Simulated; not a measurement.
Records of electronic-structure calculations.

```json
{"subject": "How V(110) screens a field", "lattice_ang": [[2.1355, -1.51, 0.0], [2.1355, 1.51, 0.0], [0.0, 0.0, 28.6773]], "atoms": [["V", 0.0, 0.0, 0.3138], ["V", 0.5, 0.5, 0.3883], ["V", 0.0, 0.0, 0.4628], ["V", 0.5, 0.5, 0.5372], ["V", 0.0, 0.0, 0.6117], ["V", 0.5, 0.5, 0.6862]], "method": "plane-wave DFT, r2SCAN, built-in PAW (and 1 further level or step)", "program": "unnamed code", "settings_of_one_run": "cutoff 500 eV, 20×20×1 k-mesh, Fermi-Dirac occupations, smearing width 0.1 eV, metal V, face 110, 6 layers", "cost": "10 runs, 11 min in all on 4 threads of Arm Neoverse V2, shared host (the runs of this entry)", "notes": "This run has no spin polarisation, although V can carry a moment. The program’s warnings: xc potential rough in thin density. The atoms are held at bulk positions with the tabulated experimental lattice constant. The main runs have no spin polarisation; a magnetic state could lie lower and would change these results.", "results": {"work_function": "4.89 eV", "image_plane_upper_face": "2.17 Å", "induced_electrons_on_the_upper_face_over_eps_0e": "-0.997", "equivalent_conductor_thickness_p_eps_0ae": "15.0 Å", "inner_field_over_outer_field": "0.00139"}}
```

[Logs are printed without paths, hosts, clocks, repeated set-up lines and the standing remarks that a program may print on its own settings, such as how far it seeks lower states.]

[Hosts, paths, dates, database ids (printed as entryN), source tags and the programs' standing remarks are cut or masked in the printed files.]

[Maps of the electrostatic potential energy from the program leave out the sawtooth potential of an applied field or a dipole correction, so their vacuum need not be flat; planar profiles and work functions include it.]
